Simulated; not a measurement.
# linear Ag chain under tension and compression, part 2 of 3

Aim: how do moment and conductance of the linear Ag chain follow its length?

DFT LDA, plane waves, PAW; relaxation of a chain's period (the session's first sound run).

So far. Step 2 (Relaxing the period): The cell's length comes to 2.544 Å with no moment.

## 3. The chain at a fixed length, period over the relaxed period 0.88, k-mesh 1×1×36

This step: DFT LDA, plane waves, PAW; channels and complex bands of a perfect chain.

The period is set to 0.88 times the relaxed one: shorter bonds widen the bands.

The cell differs from the one that the last finished run ended in (c 2.544 → 2.239 Å).

Contents of input.yaml:

```yaml
crystal:
  lattice:
    - [7.5, 0.0, 0.0]
    - [0.0, 7.5, 0.0]
    - [0.0, 0.0, 2.2387505161]
  atoms:
    - { symbol: Ag, position: [0.5, 0.5, 0.0], spin: 0.5 }
magnetization:
  spin_polarized: true
kpoints:
  mp_grid: { grid: [1, 1, 36] }
scf:
  occupations: { method: fermi_dirac, width: 0.05 }
hamiltonian:
  xc: lda
output:
  transmission:
    e_range: [-2, 2]
    de: 0.035
    kmesh: [1, 1]
    reduced_basis: true
    leads: [[0, 0]]
  stress: true
```

Launch:

```console
dft run input.yaml --threads 4 --pin off --max-ram 8192MiB --backend cpu --events-out ev --progress --plain --runs-dir out
```

Numbers of over 12 decimals in the logs are rounded to 6 here.

Output:

```text
[...]
Crystal: 1 atoms, lattice volume = 125.930 Å³
Basis set: ecut = 420 eV, 2463 PW (Γ)
Bands: 14, of which v1, the nominal top of the filled ones, is band 10 counted from 1 (9 counted from 0)
Symmetry: 16 space group operations
[...]
k-points: 19 of 36
[...]
Starting moments: Σ|m| = 0.5 μB on 1 of 1 site
[...]
SCF iter  12: F=-7455.643200 eV  HF=-7455.643200 eV  |F-HF|=2.05e-9  |Δ(HF+E_count)|=   8.78e-9  Δρ=7.19e-7 (↑6.50e-7 ↓7.19e-7)  dr2=2.20e-9  dr2_m=7.89e-12  M=-0.000 μB ∫|m|=0.000 μB  ethr=2.34e-11  ⟨swp⟩=3.0  Hψ=1409  notcnv=0
SCF 1 converged in 12 iterations: F = -7455.643200 eV  dr2 = 2.20e-9
[...]
transmission: 6 of 36 steps passed
transmission: 9 of 36 steps passed
[...]
transmission: 36 of 36 steps passed
SCF converged after 12 iterations
Magnetization: -0.0000 μB (9.5000 up, 9.5000 down)
Absolute magnetization: 0.0000 μB (∫|ρ↑−ρ↓|, with the PAW one-centre terms)
[...]
Per-site moments (μB) at R_I (Å): [(-3.219081053076494e-8, 0.923485)]
Free energy (F): -7455.643200 eV
[...]
Internal energy: -7455.639317 eV  (E = F + TS)
E sigma→0 (E₀):  -7455.641259 eV
Entropy (-TS):   -0.003883 eV (-3.883 meV/atom)
Fermi energy:    -2.553629 eV
[...]
--- Stress (GPa, compression-positive) ---
       -0.129077       0.000000       0.000000
        0.000000      -0.129077       0.000000
        0.000000       0.000000      11.617870
  P = ⅓ Tr σ = 3.7866 GPa (37.866 kbar)
--- Band table (eV; the first three rows and the last of 38) ---
  k-point 0 ↑: bands = [... 6 lower, -5.8331, -4.2129, -3.6552, -3.6552, 0.4213, 0.4213, 2.4697, 3.5947]
  k-point 1 ↑: bands = [... 6 lower, -5.8269, -4.1940, -3.7087, -3.7087, 0.4699, 0.4699, 2.4921, 3.6169]
  k-point 2 ↑: bands = [... 6 lower, -5.8084, -4.1370, -3.8611, -3.8611, 0.6094, 0.6094, 2.5593, 3.6834]
  k-point 18 ↓: bands = [... 6 lower, -4.9594, -4.9590, -3.4609, 2.7686, 6.4494, 7.9213, 7.9213, 9.6389]
--- Transmission ---
  basis      : 497 plane waves across, 3 finite elements along
  points     : 1, standing for a mesh of 1 x 1
  filling    : by the input's occupations and mesh, since the crystals that have channels conduct as metals do. If one of these is a semiconductor, that mesh has misplaced its level
  energies   : 115 from -2.000000 to 1.990000 eV about the Fermi level, 0.035000 eV apart; the leads are filled to 0.000000 eV, and channels, transmission and decay are at -0.005000 eV
  crystal 0  : Ag1, at the sites [0, 0], period 2.2388 Å: whole cells are its period
    offset         : up to 0.0000 Å between an atom of the period and one for which it stands
    filled         : 0.4 meV under the level at which it is neutral
    channels       : 1.000000e0 up, 1.000000e0 down
    conductance    : 1.3774e14 S/m² at 300 K; may be off by some 0.0 % by where its bands' edges are placed, 0.0 % from the distance to neutral
```

Wall time 15 s (4 threads of Arm Neoverse V1, shared host); peak memory 0.4 GiB.

Reading the cycles: dr2 is the Hartree energy of the density residual (eV), the measure of convergence; HF is the Harris–Foulkes estimate of the energy, which meets the free energy F at convergence.

Numbers from this step:

* energy at zero smearing: -7455.6413 eV
* channels at the energy nearest the Fermi level, spin up: 1
* channels at the energy nearest the Fermi level, spin down: 1
* conductance of the lead as this run defines it: 1.0000 G₀
* band gap: 0 eV

The open channels of the lead by energy, zero at the Fermi level:

| energy (eV) | spin up | spin down |
| --- | --- | --- |
| -2.000 | 3 | 3 |
| -1.895 | 3 | 3 |
| -1.790 | 3 | 3 |
| -1.685 | 3 | 3 |
| -1.615 | 4 | 4 |
| -1.510 | 4 | 4 |
| -1.405 | 4 | 4 |
| -1.300 | 4 | 4 |
| -1.195 | 4 | 4 |
| -1.090 | 2 | 2 |
| -0.985 | 2 | 2 |
| -0.915 | 2 | 2 |
| -0.810 | 1 | 1 |
| -0.705 | 1 | 1 |
| -0.600 | 1 | 1 |
| -0.495 | 1 | 1 |
| -0.390 | 1 | 1 |
| -0.285 | 1 | 1 |
| -0.215 | 1 | 1 |
| -0.110 | 1 | 1 |
| -0.005 | 1 | 1 |
| 0.100 | 1 | 1 |
| 0.205 | 1 | 1 |
| 0.310 | 1 | 1 |
| 0.415 | 1 | 1 |
| 0.485 | 1 | 1 |
| 0.590 | 1 | 1 |
| 0.695 | 1 | 1 |
| 0.800 | 1 | 1 |
| 0.905 | 1 | 1 |
| 1.010 | 1 | 1 |
| 1.115 | 1 | 1 |
| 1.185 | 1 | 1 |
| 1.290 | 1 | 1 |
| 1.395 | 1 | 1 |
| 1.500 | 1 | 1 |
| 1.605 | 1 | 1 |
| 1.710 | 1 | 1 |
| 1.815 | 1 | 1 |
| 1.885 | 1 | 1 |

At the computed energy nearest the Fermi level there are 1 spin-up and 1 spin-down channels, and the thermal average gives 1.000 G₀.

## 4. The chain at a fixed length, period over the relaxed period 0.92, k-mesh 1×1×35

The period is set to 0.92 times the relaxed one: shorter bonds widen the bands.

The cell differs from the one that the last finished run ended in (c 2.239 → 2.341 Å).

Edit input.yaml of step 3 so:

```diff
@@ -4,3 +4,3 @@
     - [0.0, 7.5, 0.0]
-    - [0.0, 0.0, 2.2387505161]
+    - [0.0, 0.0, 2.3405119032]
   atoms:
@@ -10,3 +10,3 @@
 kpoints:
-  mp_grid: { grid: [1, 1, 36] }
+  mp_grid: { grid: [1, 1, 35] }
 scf:
```

Output:

```text
[...]
Crystal: 1 atoms, lattice volume = 131.654 Å³
Basis set: ecut = 420 eV, 2535 PW (Γ)
Bands: 14, of which v1, the nominal top of the filled ones, is band 10 counted from 1 (9 counted from 0)
Symmetry: 16 space group operations
[...]
k-points: 18 of 35
[...]
Starting moments: Σ|m| = 0.5 μB on 1 of 1 site
[...]
--- Transmission ---
  basis      : 497 plane waves across, 3 finite elements along
  points     : 1, standing for a mesh of 1 x 1
[...]
crystal 0  : Ag1, at the sites [0, 0], period 2.3405 Å: whole cells are its period
[...]
filled         : 40.6 meV over the level at which it is neutral
    channels       : 1.000000e0 up, 1.000000e0 down
[...]
[key lines of the parts left out:]
SCF converged after 13 iterations
Magnetization: -0.0000 μB (9.5000 up, 9.5000 down)
Free energy (F): -7455.949918 eV
Fermi energy:    -2.671985 eV
P = ⅓ Tr σ = 1.8939 GPa (18.939 kbar)
```

Run time: 15 s. Hardware: 4 threads; peak memory 0.39 GiB; 50 s of CPU time.

At the computed energy nearest the Fermi level there are 1 spin-up and 1 spin-down channels, and the thermal average gives 1.000 G₀.

## 5. The chain at a fixed length, period over the relaxed period 0.96, k-mesh 1×1×33

The period is set to 0.96 times the relaxed one: shorter bonds widen the bands.

The cell differs from the one that the last finished run ended in (c 2.341 → 2.442 Å).

Edit input.yaml of step 4 so:

```diff
@@ -4,3 +4,3 @@
     - [0.0, 7.5, 0.0]
-    - [0.0, 0.0, 2.3405119032]
+    - [0.0, 0.0, 2.4422732902]
   atoms:
@@ -10,3 +10,3 @@
 kpoints:
-  mp_grid: { grid: [1, 1, 35] }
+  mp_grid: { grid: [1, 1, 33] }
 scf:
```

Output:

```text
[...]
Crystal: 1 atoms, lattice volume = 137.378 Å³
Basis set: ecut = 420 eV, 2665 PW (Γ)
Bands: 14, of which v1, the nominal top of the filled ones, is band 10 counted from 1 (9 counted from 0)
Symmetry: 16 space group operations
[...]
k-points: 17 of 33
[...]
Starting moments: Σ|m| = 0.5 μB on 1 of 1 site
[...]
--- Transmission ---
  basis      : 497 plane waves across, 4 finite elements along
  points     : 1, standing for a mesh of 1 x 1
[...]
crystal 0  : Ag1, at the sites [0, 0], period 2.4423 Å: whole cells are its period
[...]
filled         : 32.8 meV under the level at which it is neutral
    channels       : 1.000000e0 up, 1.000000e0 down
[...]
[key lines of the parts left out:]
SCF converged after 13 iterations
Magnetization: -0.0000 μB (9.5000 up, 9.5000 down)
Free energy (F): -7456.092566 eV
Fermi energy:    -2.871445 eV
P = ⅓ Tr σ = 0.6830 GPa (6.830 kbar)
```

The job ended after 22 s (4 threads; peak memory 0.44 GiB).

At the computed energy nearest the Fermi level there are 1 spin-up and 1 spin-down channels, and the thermal average gives 1.000 G₀.

## 6. At a set period, period over the relaxed period 1, k-mesh 1×1×32

The period is set to 1.0 times the relaxed one, as the point of reference.

Edit input.yaml of step 5 so:

```diff
@@ -4,3 +4,3 @@
     - [0.0, 7.5, 0.0]
-    - [0.0, 0.0, 2.4422732902]
+    - [0.0, 0.0, 2.5440346773]
   atoms:
@@ -10,3 +10,3 @@
 kpoints:
-  mp_grid: { grid: [1, 1, 33] }
+  mp_grid: { grid: [1, 1, 32] }
 scf:
```

Output:

```text
[...]
Crystal: 1 atoms, lattice volume = 143.102 Å³
Basis set: ecut = 420 eV, 2817 PW (Γ)
Bands: 14, of which v1, the nominal top of the filled ones, is band 10 counted from 1 (9 counted from 0)
Symmetry: 16 space group operations
[...]
k-points: 17 of 32
[...]
Starting moments: Σ|m| = 0.5 μB on 1 of 1 site
[...]
--- Transmission ---
  basis      : 497 plane waves across, 4 finite elements along
  points     : 1, standing for a mesh of 1 x 1
[...]
crystal 0  : Ag1, at the sites [0, 0], period 2.5440 Å: whole cells are its period
[...]
filled         : 0.3 meV under the level at which it is neutral
    channels       : 1.000000e0 up, 1.000000e0 down
[...]
[key lines of the parts left out:]
SCF converged after 13 iterations
Magnetization: 0.0000 μB (9.5000 up, 9.5000 down)
Free energy (F): -7456.130395 eV
Fermi energy:    -2.938895 eV
P = ⅓ Tr σ = -0.0768 GPa (-0.768 kbar)
```

It took 19 s on 4 threads; peak memory 0.43 GiB.

At the computed energy nearest the Fermi level there are 1 spin-up and 1 spin-down channels, and the thermal average gives 1.000 G₀.

## 7. The chain at a fixed length, period over the relaxed period 1.04, k-mesh 1×1×31

The period is set to 1.04 times the relaxed one: longer bonds narrow the bands.

The cell differs from the one that the last finished run ended in (c 2.544 → 2.646 Å).

Edit input.yaml of step 6 so:

```diff
@@ -4,3 +4,3 @@
     - [0.0, 7.5, 0.0]
-    - [0.0, 0.0, 2.5440346773]
+    - [0.0, 0.0, 2.6457960644]
   atoms:
@@ -10,3 +10,3 @@
 kpoints:
-  mp_grid: { grid: [1, 1, 32] }
+  mp_grid: { grid: [1, 1, 31] }
 scf:
```

Output:

```text
[...]
Crystal: 1 atoms, lattice volume = 148.826 Å³
Basis set: ecut = 420 eV, 2929 PW (Γ)
Bands: 14, of which v1, the nominal top of the filled ones, is band 10 counted from 1 (9 counted from 0)
Symmetry: 16 space group operations
[...]
k-points: 16 of 31
[...]
Starting moments: Σ|m| = 0.5 μB on 1 of 1 site
[...]
--- Transmission ---
  basis      : 497 plane waves across, 4 finite elements along
  points     : 1, standing for a mesh of 1 x 1
[...]
crystal 0  : Ag1, at the sites [0, 0], period 2.6458 Å: whole cells are its period
[...]
filled         : 28.0 meV over the level at which it is neutral
    channels       : 1.000000e0 up, 1.000000e0 down
[...]
[key lines of the parts left out:]
SCF converged after 13 iterations
Magnetization: -0.0000 μB (9.5000 up, 9.5000 down)
Free energy (F): -7456.104613 eV
Fermi energy:    -2.990196 eV
P = ⅓ Tr σ = -0.5426 GPa (-5.426 kbar)
```

Run time: 18 s. Hardware: 4 threads; peak memory 0.43 GiB.

At the computed energy nearest the Fermi level there are 1 spin-up and 1 spin-down channels, and the thermal average gives 1.000 G₀. The change of length costs 0.026 eV a cell and leaves no moment.

## 8. At a set period, period over the relaxed period 1.08, k-mesh 1×1×30

The period is set to 1.08 times the relaxed one: longer bonds narrow the bands.

The cell differs from the one that the last finished run ended in (c 2.646 → 2.748 Å).

Edit input.yaml of step 7 so:

```diff
@@ -4,3 +4,3 @@
     - [0.0, 7.5, 0.0]
-    - [0.0, 0.0, 2.6457960644]
+    - [0.0, 0.0, 2.7475574515]
   atoms:
@@ -10,3 +10,3 @@
 kpoints:
-  mp_grid: { grid: [1, 1, 31] }
+  mp_grid: { grid: [1, 1, 30] }
 scf:
```

Output:

```text
[...]
Crystal: 1 atoms, lattice volume = 154.550 Å³
Basis set: ecut = 420 eV, 3089 PW (Γ)
Bands: 14, of which v1, the nominal top of the filled ones, is band 10 counted from 1 (9 counted from 0)
Symmetry: 16 space group operations
[...]
k-points: 16 of 30
[...]
Starting moments: Σ|m| = 0.5 μB on 1 of 1 site
[...]
--- Transmission ---
  basis      : 497 plane waves across, 4 finite elements along
  points     : 1, standing for a mesh of 1 x 1
[...]
crystal 0  : Ag1, at the sites [0, 0], period 2.7476 Å: whole cells are its period
[...]
filled         : 7.4 meV over the level at which it is neutral
    channels       : 1.000000e0 up, 1.000000e0 down
[...]
[key lines of the parts left out:]
SCF converged after 13 iterations
Magnetization: 0.0000 μB (9.5000 up, 9.5000 down)
Free energy (F): -7456.040466 eV
Fermi energy:    -3.073999 eV
P = ⅓ Tr σ = -0.8160 GPa (-8.160 kbar)
```

It took 17 s on 4 threads; peak memory 0.42 GiB; 60 s of CPU time.

At the computed energy nearest the Fermi level there are 1 spin-up and 1 spin-down channels, and the thermal average gives 1.000 G₀. The change of length costs 0.089 eV a cell and leaves no moment.

## 9. At a set period, period over the relaxed period 1.13, k-mesh 1×1×28

The period is set to 1.13 times the relaxed one: longer bonds narrow the bands.

The cell differs from the one that the last finished run ended in (c 2.748 → 2.875 Å).

Edit input.yaml of step 8 so:

```diff
@@ -4,3 +4,3 @@
     - [0.0, 7.5, 0.0]
-    - [0.0, 0.0, 2.7475574515]
+    - [0.0, 0.0, 2.8747591854]
   atoms:
@@ -10,3 +10,3 @@
 kpoints:
-  mp_grid: { grid: [1, 1, 30] }
+  mp_grid: { grid: [1, 1, 28] }
 scf:
```

Output:

```text
[...]
Crystal: 1 atoms, lattice volume = 161.705 Å³
Basis set: ecut = 420 eV, 3145 PW (Γ)
Bands: 14, of which v1, the nominal top of the filled ones, is band 10 counted from 1 (9 counted from 0)
Symmetry: 16 space group operations
[...]
k-points: 15 of 28
[...]
Starting moments: Σ|m| = 0.5 μB on 1 of 1 site
[...]
--- Transmission ---
  basis      : 497 plane waves across, 4 finite elements along
  points     : 1, standing for a mesh of 1 x 1
[...]
crystal 0  : Ag1, at the sites [0, 0], period 2.8748 Å: whole cells are its period
[...]
filled         : 0.2 meV under the level at which it is neutral
    channels       : 1.000000e0 up, 1.000000e0 down
[...]
[key lines of the parts left out:]
SCF converged after 13 iterations
Magnetization: 0.0000 μB (9.5000 up, 9.5000 down)
Free energy (F): -7455.928713 eV
Fermi energy:    -3.142124 eV
P = ⅓ Tr σ = -0.9826 GPa (-9.826 kbar)
```

It took 13 s on 4 threads; peak memory 0.39 GiB.

At the computed energy nearest the Fermi level there are 1 spin-up and 1 spin-down channels, and the thermal average gives 1.000 G₀. The change of length costs 0.202 eV a cell and leaves no moment.

(Part 2 of 3 ends here.)

[Logs are printed without paths, hosts, clocks, repeated set-up lines and the standing remarks that a program may print on its own settings, such as how far it seeks lower states.]

[Hosts, paths, dates, database ids (printed as entryN), source tags and the programs' standing remarks are cut or masked in the printed files.]
